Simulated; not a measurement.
# OH on Cu(111): change of the work function, part 2 of 5

How does OH on the fcc site change the work function of Cu(111) as the layer fills?

Plane-wave DFT, LDA, built-in PAW.

So far, work function, upper face (eV): step 2 (the clean slab) 5.12.

## Step 3: The covered slab, k-mesh 7×7×1, coverage 0.25 ML

System of this step: OH/Cu(111). The cell holds 18 atoms: 16 Cu, 1 O and 1 H. Cell: a = 5.105 Å, b = 5.105 Å, c = 26.333 Å, α = 90.0°, β = 90.0°, γ = 60.0°. Vacuum lies along c.

The clean slab as it ended is repeated in the plane and the adsorbate is set on one face; the cell's size fixes the coverage, and the k-mesh shrinks with it to keep the sampling density about even. Adsorbate and upper layers relax, since the dipole depends on the height.

input.yaml reads:

```yaml
crystal:
  lattice:
    - [5.1053109602, 1.0e-10, 0.0]
    - [2.5526554801, 4.4213289858, 0.0]
    - [0.0, 0.0, 26.3334183241]
  atoms:
    - { symbol: Cu, position: [0.0, 0.0, 0.3417710488] }
    - { symbol: Cu, position: [0.1666666667, 0.1666666667, 0.4209189379] }
    - { symbol: Cu, position: [0.3333333333, 0.3333333333, 0.4962351572] }
    - { symbol: Cu, position: [0.0, 0.0, 0.5708014686] }
    - { symbol: Cu, position: [0.0, 0.5, 0.3417710488] }
    - { symbol: Cu, position: [0.1666666667, 0.6666666667, 0.4209189379] }
    - { symbol: Cu, position: [0.3333333333, 0.8333333333, 0.4962351572] }
    - { symbol: Cu, position: [0.0, 0.5, 0.5708014686] }
    - { symbol: Cu, position: [0.5, 0.0, 0.3417710488] }
    - { symbol: Cu, position: [0.6666666667, 0.1666666667, 0.4209189379] }
    - { symbol: Cu, position: [0.8333333333, 0.3333333333, 0.4962351572] }
    - { symbol: Cu, position: [0.5, 0.0, 0.5708014686] }
    - { symbol: Cu, position: [0.5, 0.5, 0.3417710488] }
    - { symbol: Cu, position: [0.6666666667, 0.6666666667, 0.4209189379] }
    - { symbol: Cu, position: [0.8333333333, 0.8333333333, 0.4962351572] }
    - { symbol: Cu, position: [0.5, 0.5, 0.5708014686] }
    - { symbol: O, position: [0.1666666667, 0.1666666667, 0.6210138814] }
    - { symbol: H, position: [0.1666666667, 0.1666666667, 0.6582289512] }
kpoints:
  mp_grid: { grid: [7, 7, 1] }
hamiltonian:
  xc: lda
scf:
  occupations: { method: fermi_dirac, width: 0.1 }
  convergence: { dr2_threshold: 1.0e-08 }
efield:
  axis: 3
  dipole_correction: true
  ramp_position: 0.97
  ramp_width: 0.06
relax:
  f_tol: 0.02
  max_steps: 60
  constraints: [{ sites: [0, 1, 4, 5, 8, 9, 12, 13] }]
output:
  bader: true
  dos: { projected: true, e_range: [-8, 4] }
  write_potential: true
  write_density: true
  volumetric_format: npy
  elf: true
```

On the command line:

```console
$ dft run input.yaml --threads 4 --pin off --max-ram 12288MiB --backend cpu --events-out ev --progress --plain --runs-dir out
```

Numbers of over 12 decimals in the logs are rounded to 6 here.

The log of the run:

```text
[...]
Crystal: 18 atoms, lattice volume = 594.405 Å³
Basis set: ecut = 420 eV, 11687 PW (Γ)
Bands: 187, of which v1, the nominal top of the filled ones, is band 156 counted from 1 (155 counted from 0)
Symmetry: 6 space group operations
[...]
k-points: 8 of 49 (time reversal used)
[...]
SCF iter   1: F=—  HF=-105457.110654 eV  |F-HF|=—  |Δ(HF+E_count)|=         —  Δρ=1.27e-2  dr2=6.87e-1  ethr=1.77e-3  p=0.216 e·Å  D=6.58e-2 V/Å  ΔV_dip=-1.73 eV  dr2_dipole=4.90e-2  V_vac-E_F(+/−)=3.41/5.14 eV  ⟨swp⟩=7.2  Hψ=6219  notcnv=0  defer=111
[...]
SCF iter  13: F=-105456.994652 eV  HF=-105456.994652 eV  |F-HF|=1.46e-11  |Δ(HF+E_count)|=   3.57e-8  Δρ=7.43e-7  dr2=2.90e-9  ethr=3.22e-12  p=0.229 e·Å  D=6.98e-2 V/Å  ΔV_dip=-1.84 eV  dr2_dipole=1.79e-10  V_vac-E_F(+/−)=3.33/5.16 eV  ⟨swp⟩=8.8  Hψ=9267  notcnv=0
SCF 1 converged in 13 iterations: F = -105456.994652 eV  dr2 = 2.90e-9
[...]
relax step   1: F+E_penalty+E_count = -105456.99465167 eV  Δ(F+E_penalty+E_count) = +0.000e0 eV  max|allowed force component| = 6.254e-1 eV/Å  Δτ_max = 0.0000 Å  (13 SCF iters, accepted)
[...]
SCF iter  10: F=-105457.040958 eV  HF=-105457.040958 eV  |F-HF|=4.21e-9  |Δ(HF+E_count)|=   5.34e-9  Δρ=9.89e-7  dr2=3.80e-9  ethr=3.22e-12  p=0.229 e·Å  D=6.96e-2 V/Å  ΔV_dip=-1.83 eV  dr2_dipole=4.80e-10  V_vac-E_F(+/−)=3.33/5.16 eV  ⟨swp⟩=13.4  Hψ=10971  notcnv=0
SCF 2 converged in 10 iterations: F = -105457.040958 eV  dr2 = 3.80e-9
relax step   2: F+E_penalty+E_count = -105457.04095822 eV  Δ(F+E_penalty+E_count) = -4.631e-2 eV  max|allowed force component| = 4.464e-1 eV/Å  Δτ_max = 0.0343 Å  (10 SCF iters, accepted)
SCF iter   1: F=—  HF=-105457.115365 eV  |F-HF|=—  |Δ(HF+E_count)|=         —  Δρ=4.67e-3  dr2=6.78e-2  ethr=1.89e-4  p=0.229 e·Å  D=6.96e-2 V/Å  ΔV_dip=-1.83 eV  dr2_dipole=4.41e-3  V_vac-E_F(+/−)=3.33/5.16 eV  ⟨swp⟩=4.1  Hψ=3239  notcnv=0  defer=148
[...]
SCF iter  12: F=-105457.091609 eV  HF=-105457.091609 eV  |F-HF|=3.49e-9  |Δ(HF+E_count)|=   3.20e-8  Δρ=8.44e-7  dr2=4.73e-9  ethr=3.22e-12  p=0.228 e·Å  D=6.96e-2 V/Å  ΔV_dip=-1.83 eV  dr2_dipole=4.94e-10  V_vac-E_F(+/−)=3.33/5.16 eV  ⟨swp⟩=13.9  Hψ=10418  notcnv=0
SCF 3 converged in 12 iterations: F = -105457.091609 eV  dr2 = 4.73e-9
relax step   3: F+E_penalty+E_count = -105457.09160868 eV  Δ(F+E_penalty+E_count) = -5.065e-2 eV  max|allowed force component| = 2.641e-1 eV/Å  Δτ_max = 0.0713 Å  (12 SCF iters, accepted)
[...]
relax step   4: F+E_penalty+E_count = -105457.09350799 eV  Δ(F+E_penalty+E_count) = -1.899e-3 eV  max|allowed force component| = 1.136e-1 eV/Å  Δτ_max = 0.0110 Å  (9 SCF iters, accepted)
SCF iter   1: F=—  HF=-105457.094226 eV  |F-HF|=—  |Δ(HF+E_count)|=         —  Δρ=3.25e-4  dr2=8.59e-4  ethr=2.31e-6  p=0.231 e·Å  D=7.04e-2 V/Å  ΔV_dip=-1.85 eV  dr2_dipole=2.49e-4  V_vac-E_F(+/−)=3.31/5.16 eV  ⟨swp⟩=2.1  Hψ=2602  notcnv=0  defer=10
[...]
SCF iter   8: F=-105457.093853 eV  HF=-105457.093853 eV  |F-HF|=4.60e-9  |Δ(HF+E_count)|=   1.81e-8  Δρ=1.22e-6  dr2=8.23e-9  ethr=3.22e-12  p=0.233 e·Å  D=7.08e-2 V/Å  ΔV_dip=-1.86 eV  dr2_dipole=4.46e-10  V_vac-E_F(+/−)=3.30/5.17 eV  ⟨swp⟩=12.1  Hψ=10744  notcnv=0
SCF 5 converged in 8 iterations: F = -105457.093853 eV  dr2 = 8.23e-9
relax step   5: F+E_penalty+E_count = -105457.09385343 eV  Δ(F+E_penalty+E_count) = -3.454e-4 eV  max|allowed force component| = 3.696e-3 eV/Å  Δτ_max = 0.0050 Å  (8 SCF iters, accepted)
NSCF: frozen V_eff on 8 k-points
[...]
SCF converged after 8 iterations
Free energy (F): -105457.093853 eV
[...]
Internal energy: -105456.907546 eV  (E = F + TS)
E sigma→0 (E₀):  -105457.000700 eV
Entropy (-TS):   -0.186307 eV (-10.350 meV/atom)
Fermi energy:    2.544624 eV
Dipole field:    D = 0.070795 V/Å  (p = 0.232554 e·Å, saw-weighted, corrected)
Work function:   Φ+ = 3.3007 eV   Φ− = 5.1649 eV
[...]
--- Forces (eV/Å), atoms counted from 1 ---
  atom   1  Cu    -0.01860102    -0.01073930     0.48746337
  atom   2  Cu    -0.00000000     0.00000000    -0.55821730
  atom   3  Cu    -0.00005689    -0.00003284    -0.00079376
  atom   4  Cu     0.00003065     0.00001769    -0.00071722
  atom   5  Cu    -0.00000000     0.02147860     0.48746337
  atom   6  Cu    -0.07482024     0.04319748    -0.47630543
  atom   7  Cu    -0.00000000     0.00006569    -0.00079376
  atom   8  Cu     0.00000000    -0.00003539    -0.00071722
  atom   9  Cu     0.01860102    -0.01073930     0.48746337
  atom  10  Cu     0.00000000    -0.08639497    -0.47630543
  atom  11  Cu     0.00005689    -0.00003284    -0.00079376
  atom  12  Cu    -0.00003065     0.00001769    -0.00071722
  atom  13  Cu     0.00000000    -0.00000000     0.53085289
  atom  14  Cu     0.07482024     0.04319748    -0.47630543
  atom  15  Cu    -0.00000000     0.00000000     0.00125102
  atom  16  Cu     0.00000000     0.00000000    -0.00116909
  atom  17  O     -0.00000000    -0.00000000    -0.00369570
  atom  18  H      0.00000000    -0.00000000     0.00208299
  max |Σ_I F_I| component: 4.57e-5 eV/Å
--- Band table (eV; the first three rows and the last of 8) ---
  k-point 0: bands = [... 152 lower, 2.3445, 2.3621, 2.3621, 2.6540, 3.3295, 3.3295, 3.4709, 3.9017, ... 27 higher]
  k-point 1: bands = [... 152 lower, 1.9064, 2.2557, 2.3647, 2.4503, 2.9465, 3.1140, 3.3267, 3.7391, ... 27 higher]
  k-point 2: bands = [... 152 lower, 1.4930, 2.3216, 2.3660, 2.6165, 2.8231, 3.0915, 3.3662, 3.9410, ... 27 higher]
  k-point 7: bands = [... 152 lower, 1.2851, 1.4703, 1.9604, 2.4467, 2.7898, 3.9084, 4.6253, 5.0435, ... 27 higher]
--- Relaxed structure (5 steps of the walk, 5 accepted, 0 SCFs on fresh bases) ---
  F+E_penalty+E_count = -105457.09385343 eV   max|allowed force component| = 3.696e-3 eV/Å
  atoms:
    - { symbol: Cu, position: [-3.0839528465400098e-18, -3.0839528465400105e-18, 0.3417710488] }
    - { symbol: Cu, position: [0.166667, 0.166667, 0.420919] }
    - { symbol: Cu, position: [0.331790, 0.331790, 0.495361] }
    - { symbol: Cu, position: [-0.00657456, -0.00657456, 0.571808] }
    - { symbol: Cu, position: [0.0, 0.500000, 0.3417710488] }
    - { symbol: Cu, position: [0.166667, 0.666667, 0.420919] }
    - { symbol: Cu, position: [0.331790, 0.836421, 0.495361] }
    - { symbol: Cu, position: [-0.00657456, 0.513149, 0.571808] }
    - { symbol: Cu, position: [0.500000, -3.0839528465400098e-18, 0.3417710488] }
    - { symbol: Cu, position: [0.666667, 0.166667, 0.420919] }
    - { symbol: Cu, position: [0.836421, 0.331790, 0.495361] }
    - { symbol: Cu, position: [0.513149, -0.00657456, 0.571808] }
    - { symbol: Cu, position: [0.500000, 0.500000, 0.3417710488] }
    - { symbol: Cu, position: [0.666667, 0.666667, 0.420919] }
    - { symbol: Cu, position: [0.833333, 0.833333, 0.497584] }
    - { symbol: Cu, position: [0.500000, 0.500000, 0.566823] }
    - { symbol: O, position: [0.166667, 0.166667, 0.618925] }
    - { symbol: H, position: [0.166667, 0.166667, 0.655846] }
--- Bader charges: 18 sites ---
  site symbol  charge [e]  shift [e]
     0     Cu     -0.0229     0.0002
     1     Cu      0.0230     0.0001
     2     Cu      0.0109     0.0001
     3     Cu      0.1806     0.0015
     4     Cu     -0.0229     0.0002
     5     Cu      0.0166     0.0001
     6     Cu      0.0109     0.0001
     7     Cu      0.1806     0.0015
     8     Cu     -0.0229     0.0002
     9     Cu      0.0166     0.0001
    10     Cu      0.0109     0.0001
    11     Cu      0.1806     0.0015
    12     Cu     -0.0231     0.0001
    13     Cu      0.0166     0.0001
    14     Cu      0.0339     0.0004
    15     Cu     -0.0079     0.0002
    16      O     -1.1669     0.0018
    17      H      0.5857     0.0023
  estimated error of the sums over rays = 3.5e-4 e
```

Wall time 3.9 min (4 threads of Arm Neoverse V1, shared host); peak memory 2.7 GiB.

This run has no spin polarisation although its electron count is odd.

The steps of the relaxation:

| step | energy less that of the first step (eV) | largest force component (eV/Å) |
| --- | --- | --- |
| 1 | 0.0000 | 0.6254 |
| 2 | -0.0463 | 0.4464 |
| 3 | -0.0970 | 0.2641 |
| 4 | -0.0989 | 0.1136 |
| 5 | -0.0992 | 0.0037 |

Forces are held to the 6 operations that the run works with; a distortion that breaks them can't arise in this run.

The atoms that moved most (Å):

| atom | dx | dy | dz | length |
| --- | --- | --- | --- | --- |
| Cu16 | 0.000 | 0.000 | -0.105 | 0.105 |
| Cu8 | 0.000 | 0.058 | 0.026 | 0.064 |
| Cu12 | 0.050 | -0.029 | 0.026 | 0.064 |
| Cu4 | -0.050 | -0.029 | 0.026 | 0.064 |
| H18 | 0.000 | 0.000 | -0.063 | 0.063 |
| O17 | 0.000 | 0.000 | -0.055 | 0.055 |
| Cu15 | 0.000 | 0.000 | 0.036 | 0.036 |
| Cu7 | 0.000 | 0.014 | -0.023 | 0.027 |

Final coordinates:

```cif
data_structure
_symmetry_space_group_name_H-M 'P 1'
_symmetry_Int_Tables_number 1
_cell_length_a 5.1053
_cell_length_b 5.1053
_cell_length_c 26.3334
_cell_angle_alpha 90.000
_cell_angle_beta 90.000
_cell_angle_gamma 60.000
_cell_volume 594.40
loop_
_atom_site_label
_atom_site_type_symbol
_atom_site_fract_x
_atom_site_fract_y
_atom_site_fract_z
_atom_site_occupancy
Cu1 Cu 0.00000 0.00000 0.34177 1
Cu2 Cu 0.16667 0.16667 0.42092 1
Cu3 Cu 0.33179 0.33179 0.49536 1
Cu4 Cu 0.99343 0.99343 0.57181 1
Cu5 Cu 0.00000 0.50000 0.34177 1
Cu6 Cu 0.16667 0.66667 0.42092 1
Cu7 Cu 0.33179 0.83642 0.49536 1
Cu8 Cu 0.99343 0.51315 0.57181 1
Cu9 Cu 0.50000 0.00000 0.34177 1
Cu10 Cu 0.66667 0.16667 0.42092 1
Cu11 Cu 0.83642 0.33179 0.49536 1
Cu12 Cu 0.51315 0.99343 0.57181 1
Cu13 Cu 0.50000 0.50000 0.34177 1
Cu14 Cu 0.66667 0.66667 0.42092 1
Cu15 Cu 0.83333 0.83333 0.49758 1
Cu16 Cu 0.50000 0.50000 0.56682 1
O17 O 0.16667 0.16667 0.61893 1
H18 H 0.16667 0.16667 0.65585 1
```

Numbers from this step:

```yaml
energy_at_zero_smearing: -105457.0007 eV
work_function_upper_face: 3.301 eV
work_function_lower_face: 5.165 eV
dipole_along_the_normal: 0.2326 e·Å
step_between_the_vacuum_levels: -1.864 eV
```

Running mean over 2.084 Å of the planar mean; the ramp of the sawtooth is left out. The electron's electrostatic potential energy less the Fermi level by z:

```csv
z (Å),electron's electrostatic potential energy less the Fermi level (eV)
4,5.16
5,5.16
6,5.12
7,4.51
8,-2.42
9,-8.27
10,-8.53
11,-8.69
12,-9.71
13,-8.88
14,-9.81
15,-8.99
16,-4.48
17,1.95
18,3.05
19,3.28
20,3.30
21,3.30
22,3.30
23,3.30
```

The density of states has structure finer than the step of the table below, so its rows give means over 0.5 eV, whole bins alone (the curve runs from -8 to 1.98 eV). Peaks (eV: height): -2.98: 110, -2.74: 129, -2.65: 145, -2.35: 87.8, -2.08: 93.9, -1.83: 95.0, -1.59: 96.3.

The density of states by energy, zero at the Fermi level; means over each step:

```csv
energy (eV),density of states (states/eV a cell)
-7.5,2.06
-7.0,2.92
-6.5,3.11
-6.0,8.57
-5.5,6.06
-5.0,12.8
-4.5,24.7
-4.0,29.7
-3.5,32.3
-3.0,58.2
-2.5,66.4
-2.0,64.1
-1.5,50.9
-1.0,6.62
-0.5,5.83
0.0,5.50
0.5,5.20
1.0,5.51
1.5,4.08
```

Projected DOS per atom over height of the atomic layer and energy from the Fermi level. Layers: Cu4 Cu4 Cu4 Cu4 O H from below.

Ten even steps from '0' (0.00 states/eV) to '9' (5.11 states/eV), each cell a mean:
```
000000
000000
000000
000000
000000
000000
000000
543410
976700
755700
965600
456500
343300
244300
123100
012010
000010
000160
000000
000000
000000
000000
```
Columns: height of the atomic layer (Å) from 9 to 17.3 (not evenly spaced); rows upwards: energy from the Fermi level (eV) from -7.96 to 1.95.

Valence density in the ca plane at fractional y = 0.167, with atoms of Cu and O and H within 0.2 Å of it. It is the smooth field of the valence electrons, not physical close to the nuclei.

Ten steps, logarithmic in the rise over the least value, from '0' (0 e/Å³) to '9' (40 e/Å³), each cell a mean:
```
00123210111111232111221100000000000000000000
00122110111111232111221000000000000000000000
00111111244211111111111000000000000000000000
00011112588411110000110000000000000000000000
00000012699521000000000000000000000000000000
00011111577411111001110000000000000000000000
00112111233111111111211000000000000000000000
00123210111111232111221000000000000000000000
00122110111111232111221110000000000000000000
00111111244211121101111232100000000000000000
00011111588411111000012554310000000000000000
00000012699521110000013565320000000000000000
00011111577411111000012454210000000000000000
00112111233111121101111221100000000000000000
```
Columns run along c (16.0 Å, from fractional 0.29 to 0.90 of the cell), rows up along a (5.1 Å). Atoms in or near the plane, at fractional coordinates: Cu at (0.42, 0.17), Cu at (0.42, 0.67), O at (0.62, 0.17), H at (0.66, 0.17).

ELF in the ca plane at fractional y = 0.167, with atoms of Cu and O and H within 0.2 Å of it. It is the smooth field of the valence electrons, not physical close to the nuclei.

Values, 8 rows by 16 columns, each cell a mean:
```
0.16 0.19 0.20 0.20 0.22 0.19 0.19 0.18 0.18 0.16 0.04 0.00 0.00 0.00 0.00 0.00
0.20 0.19 0.20 0.25 0.21 0.19 0.21 0.19 0.17 0.05 0.01 0.00 0.00 0.00 0.00 0.00
0.24 0.28 0.22 0.61 0.24 0.25 0.23 0.26 0.23 0.06 0.01 0.00 0.00 0.00 0.00 0.00
0.20 0.20 0.20 0.26 0.21 0.19 0.21 0.19 0.18 0.05 0.01 0.00 0.00 0.00 0.00 0.00
0.16 0.19 0.20 0.20 0.22 0.19 0.19 0.18 0.17 0.16 0.04 0.00 0.00 0.00 0.00 0.00
0.19 0.19 0.20 0.25 0.21 0.20 0.21 0.14 0.60 0.64 0.38 0.02 0.00 0.00 0.00 0.00
0.24 0.28 0.22 0.61 0.24 0.27 0.22 0.16 0.61 0.84 0.71 0.05 0.00 0.00 0.00 0.00
0.19 0.20 0.20 0.26 0.21 0.19 0.21 0.15 0.61 0.66 0.39 0.02 0.00 0.00 0.00 0.00
```
Columns run along c (16.0 Å, from fractional 0.29 to 0.90 of the cell), rows up along a (5.1 Å). Atoms in or near the plane, at fractional coordinates: Cu at (0.42, 0.17), Cu at (0.42, 0.67), O at (0.62, 0.17), H at (0.66, 0.17).

Electrostatic potential energy in the ca plane at fractional y = 0.167, with atoms of Cu and O and H within 0.2 Å of it. With pseudopotentials it is smooth inside the atoms' cores, unlike the true potential.

Ten even steps from '0' (-42 eV) to '9' (7 eV), each cell a mean:
```
44799988997447886568999999999999999999999999
55799888997557886568999999999999999999999999
77898534788778998789999999999999999999999999
99985000489999999999999999999999999999999999
99984000389999999999999999999999999999999999
88996100489999999899999999999999999999999999
67898645898778997679999999999999999999999999
44799988997447886468999999999999999999999999
55799888997447887568999999999999999999999999
77898534788778998888668999999999999999999999
99985000489999999985114468999999999999999999
99984000389999999983001048999999999999999999
88996100489899999886215579999999999999999999
67898645898778998788889999999999999999999999
```
Columns run along c (16.0 Å, from fractional 0.33 to 0.94 of the cell; values clipped at the 3rd and 97th percentile), rows up along a (5.1 Å). Atoms in or near the plane, at fractional coordinates: Cu at (0.42, 0.17), Cu at (0.42, 0.67), O at (0.62, 0.17), H at (0.66, 0.17).

The relaxation took 5 steps and lowered the energy by 0.099 eV; the largest force on the free atoms ends at 0.0037 eV/Å.

By hand: a sheet of dipoles makes a step −p/(ε₀A) in the electron's potential. With e/ε₀ = 180.95 V·Å, p = 0.2326 e·Å and A = 22.57 Å², that is −180.95 × (0.2326) / 22.57 = -1.864 eV, and the two vacuum levels of the run differ by -1.864 eV.

The covered face has 3.30 eV, -1.82 eV against the clean one; the bare back face has moved by -0.02 eV, a measure of how thin the slab is.

(Part 2 of 5 ends here.)

[Logs are printed without paths, hosts, clocks, repeated set-up lines and the standing remarks that a program may print on its own settings, such as how far it seeks lower states.]

[Hosts, paths, dates, database ids (printed as entryN), source tags and the programs' standing remarks are cut or masked in the printed files.]

[Maps of the electrostatic potential energy from the program leave out the sawtooth potential of an applied field or a dipole correction, so their vacuum need not be flat; planar profiles and work functions include it.]

[The density of states shown here was stored with 400 of the rows of the run's finer table, so its peaks can read low, often by over a quarter, or be missed, and its means over a window can be off by a tenth or more.]
